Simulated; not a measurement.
**Simulated STM of Fe(100)-(3x1)-N, hollow site**

What would an STM show on Fe(100)-(3x1)-N, hollow site at several biases?

Calculated with an electronic-structure code; plane-wave DFT, PBE-D3(BJ), built-in PAW, in the first sound run; inputs show where later runs differ.

**1. The starting structure**

The cell holds 16 atoms: 15 Fe and 1 N. Its edges and angles: a = 8.610 Å, b = 2.870 Å, c = 23.240 Å, α = 90.0°, β = 90.0°, γ = 90.0°. Vacuum lies along c.

**2. Relaxation**

The structure is relaxed first, because levels and dipoles at a surface follow the positions of the outer atoms.

Input file input.yaml:

```yaml
crystal:
  lattice:
    - [8.61, 0.0, 0.0]
    - [0.0, 2.87, 0.0]
    - [0.0, 0.0, 23.24]
  atoms:
    - { symbol: Fe, position: [0.0, 0.0, 0.3657487091], spin: 2.5 }
    - { symbol: Fe, position: [0.33333333, 0.0, 0.3657487091], spin: 2.5 }
    - { symbol: Fe, position: [0.66666667, 0.0, 0.3657487091], spin: 2.5 }
    - { symbol: Fe, position: [0.16666667, 0.5, 0.4274956971], spin: 2.5 }
    - { symbol: Fe, position: [0.5, 0.5, 0.4274956971], spin: 2.5 }
    - { symbol: Fe, position: [0.83333333, 0.5, 0.4274956971], spin: 2.5 }
    - { symbol: Fe, position: [0.0, 0.0, 0.489242685], spin: 2.5 }
    - { symbol: Fe, position: [0.33333333, 0.0, 0.489242685], spin: 2.5 }
    - { symbol: Fe, position: [0.66666667, 0.0, 0.489242685], spin: 2.5 }
    - { symbol: Fe, position: [0.16666667, 0.5, 0.550989673], spin: 2.5 }
    - { symbol: Fe, position: [0.5, 0.5, 0.550989673], spin: 2.5 }
    - { symbol: Fe, position: [0.83333333, 0.5, 0.550989673], spin: 2.5 }
    - { symbol: Fe, position: [0.0, 0.0, 0.6127366609], spin: 2.5 }
    - { symbol: Fe, position: [0.33333333, 0.0, 0.6127366609], spin: 2.5 }
    - { symbol: Fe, position: [0.66666667, 0.0, 0.6127366609], spin: 2.5 }
    - { symbol: "N", position: [0.1666666667, 0.5, 0.6342512909] }
magnetization:
  spin_polarized: true
kpoints:
  mp_grid: { grid: [4, 10, 1] }
hamiltonian:
  xc: pbe
  dispersion: d3bj
scf:
  occupations: { method: fermi_dirac, width: 0.1 }
  convergence: { dr2_threshold: 1.0e-08 }
efield:
  axis: 3
  dipole_correction: true
  ramp_position: 0.97
  ramp_width: 0.06
relax:
  f_tol: 0.015
  max_steps: 90
  constraints: [{ sites: [0, 1, 2, 3, 4, 5] }]
output:
  write_potential: true
  write_density: true
  volumetric_format: npy
```

Launch:

```console
$ dft run input.yaml --threads 8 --pin off --max-ram 12288MiB --backend cpu --events-out ev --progress --plain --runs-dir out
```

Numbers of over 12 decimals in the logs are rounded to 6 here.

The program printed:

```text
Engine: dft, aarch64-unknown-linux-gnu
Pseudopotentials: kind: paw
Pseudopotential: Fe, paw, valence charge 16, recommended cutoff 420 eV (normal), Fe.paw
Pseudopotential: N, paw, valence charge 5, recommended cutoff 420 eV (normal), N.paw
Functional definition: PBE
  parameter kappa = 0.804
  parameter beta = 0.066725
  exchange = pbe_x(kappa = kappa, mu = beta*pi^2/3)
  correlation = pbe_c(beta = beta)
Crystal: 16 atoms, lattice volume = 574.277 Å³
Basis set: ecut = 420 eV, 11221 PW (Γ), exchange–correlation on 120×40×320 points (8 copies of the dense FFT grid, shifted against one another)
Bands: 170, of which v1, the nominal top of the filled ones, is band 123 counted from 1 (122 counted from 0)
Symmetry: 4 space group operations
k-points: 18 of 40
Non-local potential: Fe, projectors of the file, l = 0: 3, l = 1: 2, l = 2: 3, l = 3: 1
Non-local potential: N, projectors of the file, l = 0: 2, l = 1: 2, l = 2: 1
PAW form: soft (Blöchl's): semilocal exchange-correlation on the pseudo side does not see the compensation charge
PAW one-centre angular grid: Fe, 590 points (default); XC on 64 Gauss nodes
PAW one-centre angular grid: N, 110 points (default); XC on 64 Gauss nodes
Initial density: superposition of atomic densities (neutral atoms: chi_scale 0, normalization atom)
Starting moments: Σ|m| = 37.5 μB on 15 of 16 sites
Initial wavefunctions: pseudopotential atomic-orbital guess
Functional: x = pbe(κ = 0.804, μ = 0.219515), c = pbe(β = 0.066725)
SCF iter   1: F=—  HF=-67587.589825 eV  |F-HF|=—  |Δ(HF+E_count)|=         —  Δρ=4.68e-2 (↑2.24e-2 ↓4.68e-2)  dr2=4.01e1  dr2_m=3.10e0  M=37.433 μB ∫|m|=37.878 μB  β_m=1.00  ethr=3.10e-3  p=0.000 e·Å  D=1.27e-6 V/Å  ΔV_dip=-0.00 eV  dr2_dipole=9.93e-1  V_vac-E_F(+/−)=7.42/7.42 eV  ⟨swp⟩=8.6  Hψ=29874  notcnv=0  defer=338
Mixer restart at iter 1: flushing history
efield: sawtooth ramp at fractional position 0.9700 (set: `efield.ramp_position`, or a place that a band, a saddle search or an elastic batch's reference lends), width 0.0600; the density the first Hamiltonian is built on has a dipole p = 0.000 e·Å; the dipole correction subtracts the counter field D = 1.27e-6 V/Å, which shifts the + side's vacuum level by -0.00 eV against the − side's; the planar-averaged density in the ramp window peaks in size at 5.5e-6 e/Å³
preconditioner: auto → LDOS  [metal: Δε(μ)=0.006 eV  Ē_g=6.606 eV  σ=0.100 eV  W_gap=0.01  n_scr=116 (ndim 8)  ℏωp=17.3 eV  f_vac=0.601  D(μ)=20.16/eV (n_scr^D=146)]
spin=Collinear: LDOS preconditioning applied to the charge; magnetization (m = ρ↑ − ρ↓) channel mixes plain (no charge-response kernel on spin).
SCF iter   2: F=—  HF=-67582.067979 eV  |F-HF|=—  |Δ(HF+E_count)|=    5.52e0  Δρ=1.56e-2 (↑1.56e-2 ↓1.56e-2)  dr2=9.48e0  dr2_m=3.64e-1  M=38.080 μB ∫|m|=39.223 μB  β_m=0.36  ethr=3.10e-3  p=-0.008 e·Å  D=-2.49e-3 V/Å  ΔV_dip=0.06 eV  dr2_dipole=7.16e-1  V_vac-E_F(+/−)=5.85/5.79 eV  ⟨swp⟩=2.8  Hψ=10621  notcnv=0  defer=561
density mixer auto → msr1: a metal under ldos (density of states about μ 2.70 of a free-electron gas's, 116 screened modes)
SCF iter   3: F=—  HF=-67585.704779 eV  |F-HF|=—  |Δ(HF+E_count)|=    3.64e0  Δρ=9.09e-3 (↑9.09e-3 ↓8.21e-3)  dr2=2.58e0  dr2_m=7.90e-2  M=38.133 μB ∫|m|=39.621 μB  β_m=0.46  ethr=3.10e-3  p=-0.022 e·Å  D=-7.00e-3 V/Å  ΔV_dip=0.16 eV  dr2_dipole=3.10e-1  V_vac-E_F(+/−)=4.82/4.66 eV  ⟨swp⟩=2.2  Hψ=8358  notcnv=0  defer=560
SCF iter   4: F=—  HF=-67588.045953 eV  |F-HF|=—  |Δ(HF+E_count)|=    2.34e0  Δρ=4.76e-3 (↑4.76e-3 ↓4.22e-3)  dr2=6.25e-1  dr2_m=5.41e-2  M=38.381 μB ∫|m|=40.055 μB  β_m=0.63  ethr=1.05e-3  p=-0.041 e·Å  D=-1.29e-2 V/Å  ΔV_dip=0.30 eV  dr2_dipole=7.97e-2  V_vac-E_F(+/−)=4.33/4.03 eV  ⟨swp⟩=2.8  Hψ=9794  notcnv=0  defer=550
SCF iter   5: F=—  HF=-67588.644210 eV  |F-HF|=—  |Δ(HF+E_count)|=   5.98e-1  Δρ=2.64e-3 (↑2.42e-3 ↓2.64e-3)  dr2=2.41e-2  dr2_m=3.04e-2  M=38.631 μB ∫|m|=40.387 μB  β_m=0.81  ethr=2.55e-4  p=-0.058 e·Å  D=-1.82e-2 V/Å  ΔV_dip=0.42 eV  dr2_dipole=1.00e-3  V_vac-E_F(+/−)=4.35/3.93 eV  ⟨swp⟩=2.5  Hψ=10529  notcnv=0  defer=546
SCF iter   6: F=—  HF=-67588.680709 eV  |F-HF|=—  |Δ(HF+E_count)|=         —  Δρ=3.05e-3 (↑3.05e-3 ↓2.39e-3)  dr2=1.32e-2  dr2_m=3.52e-2  M=38.826 μB ∫|m|=40.665 μB  β_m=0.81  ethr=9.83e-6  p=-0.064 e·Å  D=-2.03e-2 V/Å  ΔV_dip=0.47 eV  dr2_dipole=5.80e-5  V_vac-E_F(+/−)=4.33/3.85 eV  ⟨swp⟩=2.8  Hψ=12573  notcnv=0  defer=547
SCF iter   7: F=—  HF=-67588.675640 eV  |F-HF|=—  |Δ(HF+E_count)|=   5.07e-3  Δρ=9.80e-4 (↑9.80e-4 ↓8.68e-4)  dr2=1.43e-2  dr2_m=2.49e-3  M=38.860 μB ∫|m|=40.728 μB  β_m=0.86  ethr=5.38e-6  p=-0.065 e·Å  D=-2.03e-2 V/Å  ΔV_dip=0.47 eV  dr2_dipole=1.36e-4  V_vac-E_F(+/−)=4.30/3.83 eV  ⟨swp⟩=2.7  Hψ=11987  notcnv=0  defer=550
SCF iter   8: F=—  HF=-67588.679701 eV  |F-HF|=—  |Δ(HF+E_count)|=   4.06e-3  Δρ=1.33e-3 (↑1.33e-3 ↓5.65e-4)  dr2=1.49e-2  dr2_m=1.41e-3  M=38.870 μB ∫|m|=40.734 μB  β_m=0.68  ethr=5.38e-6  p=-0.062 e·Å  D=-1.95e-2 V/Å  ΔV_dip=0.45 eV  dr2_dipole=4.67e-4  V_vac-E_F(+/−)=4.32/3.87 eV  ⟨swp⟩=2.5  Hψ=11850  notcnv=0  defer=551
SCF iter   9: F=—  HF=-67588.674733 eV  |F-HF|=—  |Δ(HF+E_count)|=   4.97e-3  Δρ=2.76e-4 (↑2.76e-4 ↓1.41e-4)  dr2=6.41e-4  dr2_m=8.71e-5  M=38.874 μB ∫|m|=40.743 μB  β_m=0.70  ethr=5.38e-6  p=-0.062 e·Å  D=-1.96e-2 V/Å  ΔV_dip=0.46 eV  dr2_dipole=1.52e-7  V_vac-E_F(+/−)=4.33/3.87 eV  ⟨swp⟩=2.4  Hψ=11131  notcnv=0  defer=550
SCF iter  10: F=—  HF=-67588.674869 eV  |F-HF|=—  |Δ(HF+E_count)|=   1.36e-4  Δρ=1.45e-4 (↑1.45e-4 ↓9.54e-5)  dr2=1.97e-4  dr2_m=2.83e-5  M=38.873 μB ∫|m|=40.742 μB  β_m=0.65  ethr=2.62e-7  p=-0.062 e·Å  D=-1.95e-2 V/Å  ΔV_dip=0.45 eV  dr2_dipole=1.53e-5  V_vac-E_F(+/−)=4.33/3.88 eV  ⟨swp⟩=2.8  Hψ=10738  notcnv=0  defer=550
SCF iter  11: F=—  HF=-67588.674864 eV  |F-HF|=—  |Δ(HF+E_count)|=   5.17e-6  Δρ=5.91e-5 (↑5.91e-5 ↓4.73e-5)  dr2=5.11e-5  dr2_m=7.07e-6  M=38.875 μB ∫|m|=40.743 μB  β_m=0.65  ethr=8.02e-8  p=-0.062 e·Å  D=-1.94e-2 V/Å  ΔV_dip=0.45 eV  dr2_dipole=7.16e-6  V_vac-E_F(+/−)=4.33/3.88 eV  ⟨swp⟩=2.2  Hψ=10556  notcnv=0  defer=551
SCF iter  12: F=—  HF=-67588.674862 eV  |F-HF|=—  |Δ(HF+E_count)|=   2.24e-6  Δρ=2.76e-5 (↑2.76e-5 ↓2.39e-5)  dr2=8.77e-6  dr2_m=2.08e-6  M=38.874 μB ∫|m|=40.741 μB  β_m=0.75  ethr=2.08e-8  p=-0.061 e·Å  D=-1.94e-2 V/Å  ΔV_dip=0.45 eV  dr2_dipole=1.35e-6  V_vac-E_F(+/−)=4.33/3.88 eV  ⟨swp⟩=2.2  Hψ=8998  notcnv=0  defer=550
[...]
SCF iter   8: F=—  HF=-67589.184919 eV  |F-HF|=—  |Δ(HF+E_count)|=   5.11e-9  Δρ=6.78e-7 (↑6.78e-7 ↓3.25e-7)  dr2=2.32e-9  dr2_m=9.36e-10  M=38.224 μB ∫|m|=40.068 μB  β_m=0.67  ethr=2.73e-12  p=-0.027 e·Å  D=-8.49e-3 V/Å  ΔV_dip=0.20 eV  dr2_dipole=5.72e-12  V_vac-E_F(+/−)=4.08/3.89 eV  ⟨swp⟩=3.1  Hψ=12588  notcnv=0  defer=573
SCF iter   9: F=-67589.184919 eV  HF=-67589.184919 eV  |F-HF|=1.92e-9  |Δ(HF+E_count)|=   1.02e-9  Δρ=3.64e-7 (↑2.89e-7 ↓3.64e-7)  dr2=2.57e-9  dr2_m=1.12e-10  M=38.224 μB ∫|m|=40.068 μB  ethr=1.00e-12  p=-0.027 e·Å  D=-8.49e-3 V/Å  ΔV_dip=0.20 eV  dr2_dipole=3.22e-11  V_vac-E_F(+/−)=4.08/3.89 eV  ⟨swp⟩=5.8  Hψ=34576  notcnv=0
WARN: dispersion: an atom stands within reach of a switch of its C6 between two reference coordination numbers of its element: through that C6 alone, e_disp changes by 0.025 eV or more while the distances to its neighbours run over a stretch of 0.05 Å that contains this geometry (sites counted from 0 in the run's list of atoms or, in a supercell that it derives, in that cell's: here a list of 16) — site 0 (Fe): coordination number 5.341 (about 4.85 to 5.83 with every neighbour 0.05 Å farther or nearer), switch near 5.393 between the references 1.648 (weight 0.96) and 9.138 (weight 0.04), e_disp changing by some 0.15 eV; [rest of the remark cut]
SCF 18 converged in 9 iterations: F = -67589.184919 eV  dr2 = 2.57e-9
relax step  18: F+E_penalty+E_count = -67589.18491850 eV  Δ(F+E_penalty+E_count) = -1.465e-4 eV  max|allowed force component| = 1.449e-2 eV/Å  Δτ_max = 0.0014 Å  (9 SCF iters, accepted)
NSCF: frozen V_eff on 18 k-points
the band table was solved once a step of the walk had ended and its energy, with any forces and stress, was formed, with the checks that follow a solve (28432 applications of the Hamiltonian). They found nothing against the state; the energy, forces and stress were not computed again (output.eigenvalues in the input reference)
WARN: The output density's exchange-correlation potential varies sharply where the density is thin. Do not read a vacuum level from v_tot or v_xc, or from such a field of the output density. On a cell that repeats whose density bears no net charge and no dipole along the vacuum's axis use v_es (v_loc + v_h of the components); under efield.dipole_correction with no amplitude use v_es + v_field, which holds any externa [...]
dispersion: the relaxed geometry stands within reach of a switch of an atom's C6, across which e_disp changes (each atom's share, over what another start of this relaxation can change, on this fixed cell, each atom moved by 0.025 Å at the most, and none along a coordinate that relax.constraints holds: site 0 (Fe), some 0.03 eV, crossed with nearer neighbours; site 1 (Fe), some 0.03 eV, crossed with nearer neighbours; site 14 (Fe), some 0.15 eV, crossed with nearer neighbours; some 0.20 eV in sum): a start on the other side of the switch can end at another minimum, lower or higher, and the walk did not compare the two: [rest of the remark cut]
SCF converged after 9 iterations
Magnetization: 38.2244 μB (141.6122 up, 103.3878 down)
Absolute magnetization: 40.0696 μB (∫|ρ↑−ρ↓|, with the PAW one-centre terms)
Spin contamination: 0.6901 ħ² per cell (⟨S²⟩ above its minimum at these occupations)
Per-site moments (μB) at R_I (Å): [(2.977469, 1.025266), (2.977469, 1.025266), (2.961278, 1.025266), (2.460927, 1.025266), (2.431561, 1.024028), (2.431561, 1.024028), (2.433861, 0.992450), (2.433861, 0.992450), (2.573617, 1.031574), (1.695242, 0.771880), (2.428169, 1.007889), (2.428169, 1.007889), (2.215562, 0.808659), (2.215562, 0.808659), (2.944676, 1.007889), (-0.064942, 0.771880)]
Free energy (F): -67589.184919 eV
Harris-Foulkes:  -67589.184919 eV  (|F-HF|=1.92e-9)
Internal energy: -67588.657469 eV  (E = F + TS)
E sigma→0 (E₀):  -67588.921194 eV
Entropy (-TS):   -0.527449 eV (-32.966 meV/atom)
Fermi energy:    3.036332 eV
Dipole field:    D = -0.008494 V/Å  (p = -0.026957 e·Å, saw-weighted, corrected)
Work function:   Φ+ = 4.0841 eV   Φ− = 3.8867 eV
Levels:          The Fermi level and band energies are counted from a zero that moves with the ramp; work functions are not
--- Per-component energies (eV) ---
  E_band       = -6957.480023
  E_kinetic    = 5349.369965
  E_local      = -439353.599116  (includes V_loc(G=0)·N_el)
  E_nonlocal   = 3364.012436
  E_hartree    = 215272.873359
  E_xc         = -1807.830096
  E_vxc        = -2325.365235  (∫ρ·V_xc dr)
  E_paw        = -20643.886457  (= ΣΔE_a)
  E_vpaw       = -4537.269138  (= ΣTr[D̂ρ^β])
  E_aug_tail   = 0.012646  (compensation charges beyond the density's cutoff)
  E_efield     = 0.000114  (sawtooth field / dipole correction)
  E_vefield    = -0.387014  (∫n·V_field dr)
  E_ewald      = 170234.676394
  E_disp       = -4.286715  (pairwise vdW)
  E_smearing   = -0.527449  (= −TS)
  E_closure    = -0.000000  (closes the sum)
  Σ components = -67589.184919   (vs F -67589.184919, Δ=0.00e0)
--- Forces (eV/Å), atoms counted from 1 ---
  atom   1  Fe    -0.17679496     0.00000000    -0.61883836
  atom   2  Fe     0.17679496     0.00000000    -0.61883836
  atom   3  Fe    -0.00000000     0.00000000    -0.10328966
  atom   4  Fe     0.00000000     0.00000000     0.48853193
  atom   5  Fe     0.24259376     0.00000000     0.43732884
  atom   6  Fe    -0.24259376     0.00000000     0.43732884
  atom   7  Fe     0.00311787     0.00000000    -0.01245312
  atom   8  Fe    -0.00311787     0.00000000    -0.01245312
  atom   9  Fe     0.00000000     0.00000000     0.00998439
  atom  10  Fe     0.00000000     0.00000000     0.00335508
  atom  11  Fe     0.00154950     0.00000000    -0.00163625
  atom  12  Fe    -0.00154950     0.00000000    -0.00163625
  atom  13  Fe    -0.01449418     0.00000000    -0.00020079
  atom  14  Fe     0.01449418     0.00000000    -0.00020079
  atom  15  Fe    -0.00000000     0.00000000    -0.00952572
  atom  16  N      0.00000000     0.00000000     0.00255700
  max |Σ_I F_I| component: 1.37e-5 eV/Å
--- Band table (eV; the first three rows and the last of 36) ---
  k-point 0 ↑: bands = [... 119 lower, 1.5030, 1.5438, 1.5727, 1.5741, 1.5813, 1.6085, 1.6361, 1.6480, ... 43 higher]
  k-point 1 ↑: bands = [... 119 lower, 1.5200, 1.5454, 1.5917, 1.5987, 1.6069, 1.6730, 1.6830, 1.6884, ... 43 higher]
  k-point 2 ↑: bands = [... 119 lower, 1.5130, 1.6012, 1.6067, 1.6840, 1.7321, 1.7568, 1.7866, 1.7879, ... 43 higher]
  k-point 17 ↓: bands = [... 119 lower, 4.4446, 4.4522, 4.4662, 4.4772, 4.5471, 4.6383, 4.6610, 4.6759, ... 43 higher]
--- Relaxed structure (18 steps of the walk, 11 accepted, 0 SCFs on fresh bases) ---
  F+E_penalty+E_count = -67589.18491850 eV   max|allowed force component| = 1.449e-2 eV/Å
  atoms:
    - { symbol: Fe, position: [1.6666666657894071e-9, 0.0, 0.365749] }
    - { symbol: Fe, position: [0.333333, 0.0, 0.365749] }
    - { symbol: Fe, position: [0.666667, 0.0, 0.365749] }
    - { symbol: Fe, position: [0.166667, 0.5, 0.427496] }
    - { symbol: Fe, position: [0.500000, 0.5, 0.427496] }
    - { symbol: Fe, position: [0.833333, 0.5, 0.427496] }
    - { symbol: Fe, position: [-0.00408531, 0.0, 0.490501] }
    - { symbol: Fe, position: [0.337419, 0.0, 0.490501] }
    - { symbol: Fe, position: [0.666667, 0.0, 0.490893] }
    - { symbol: Fe, position: [0.166667, 0.5, 0.544381] }
    - { symbol: Fe, position: [0.498965, 0.5, 0.553395] }
    - { symbol: Fe, position: [0.834368, 0.5, 0.553395] }
    - { symbol: Fe, position: [0.015491, 0.0, 0.612013] }
    - { symbol: Fe, position: [0.317842, 0.0, 0.612013] }
    - { symbol: Fe, position: [0.666667, 0.0, 0.611539] }
    - { symbol: N, position: [0.166667, 0.5, 0.624898] }
```

Elapsed: 24 min, on 8 threads of Arm Neoverse V2, shared host; peak memory 5 GiB.

Step by step:

| step | energy less that of the first step (eV) | largest force component (eV/Å) |
| --- | --- | --- |
| 1 | 0.0000 | 5.6645 |
| 2 | -0.0538 | 1.4910 |
| 3 | -0.2134 | 1.3125 |
| 4 | -0.4432 | 1.8967 |
| 5 | -0.4279 | 6.2625 |
| 6 | -0.4880 | 0.6803 |
| 7 | -0.5024 | 0.3614 |
| 8 | -0.3475 | 0.4057 |
| 9 | -0.3773 | 2.0796 |
| 10 | -0.5081 | 0.2337 |
| 11 | -0.3973 | 4.4953 |
| 12 | -0.5092 | 0.1792 |
| 13 | -0.3892 | 3.8880 |
| 14 | -0.5097 | 0.1252 |
| 15 | -0.5025 | 1.6623 |
| 16 | -0.5099 | 0.0887 |
| 17 | -0.5099 | 0.1325 |
| 18 | -0.5101 | 0.0145 |

Relaxation steps 5, 8, 9, 11, 13, 15, 17 were tried and not accepted.

Forces are held to the 4 operations that the run works with; a distortion that breaks them can't arise in this run.

The atoms that moved most (Å):

| atom | dx | dy | dz | length |
| --- | --- | --- | --- | --- |
| N16 | 0.000 | 0.000 | -0.217 | 0.217 |
| Fe10 | 0.000 | 0.000 | -0.154 | 0.154 |
| Fe13 | 0.133 | 0.000 | -0.017 | 0.134 |
| Fe14 | -0.133 | 0.000 | -0.017 | 0.134 |
| Fe12 | 0.009 | 0.000 | 0.056 | 0.057 |
| Fe11 | -0.009 | 0.000 | 0.056 | 0.057 |
| Fe8 | 0.035 | 0.000 | 0.029 | 0.046 |
| Fe7 | -0.035 | 0.000 | 0.029 | 0.046 |

Final coordinates:

```
Fe N
1.0
     8.61000    0.00000    0.00000
     0.00000    2.87000    0.00000
     0.00000    0.00000   23.24000
Fe N
15 1
Direct
  0.00000 0.00000 0.36575
  0.33333 0.00000 0.36575
  0.66667 0.00000 0.36575
  0.16667 0.50000 0.42750
  0.50000 0.50000 0.42750
  0.83333 0.50000 0.42750
  0.99591 0.00000 0.49050
  0.33742 0.00000 0.49050
  0.66667 0.00000 0.49089
  0.16667 0.50000 0.54438
  0.49897 0.50000 0.55339
  0.83437 0.50000 0.55339
  0.01549 0.00000 0.61201
  0.31784 0.00000 0.61201
  0.66667 0.00000 0.61154
  0.16667 0.50000 0.62490
```

This step gave:

| Item | Value |
| --- | --- |
| energy at zero smearing | -67588.9212 eV |
| total moment | 38.22 μB |
| work function, upper face | 4.084 eV |
| work function, lower face | 3.887 eV |
| dipole along the normal | -0.02696 e·Å |
| step between the vacuum levels | 0.1974 eV |

Site moment by atom:

| atom | site moment (μB) |
| --- | --- |
| Fe1 | 2.98 |
| Fe2 | 2.98 |
| Fe3 | 2.96 |
| Fe4 | 2.46 |
| Fe5 | 2.43 |
| Fe6 | 2.43 |
| Fe7 | 2.43 |
| Fe8 | 2.43 |
| Fe9 | 2.57 |
| Fe10 | 1.70 |
| Fe11 | 2.43 |
| Fe12 | 2.43 |
| Fe13 | 2.22 |
| Fe14 | 2.22 |
| Fe15 | 2.94 |
| N16 | -0.06 |

The relaxation took 18 steps and lowered the energy by 0.51 eV; the largest force on the free atoms ends at 0.014 eV/Å.

The work function of the upper face is 4.08 eV.

(Part 1 of 5 ends here.)

[Logs are printed without paths, hosts, clocks, repeated set-up lines and the standing remarks that a program may print on its own settings, such as how far it seeks lower states.]

[Hosts, paths, dates, database ids (printed as entryN), source tags and the programs' standing remarks are cut or masked in the printed files.]
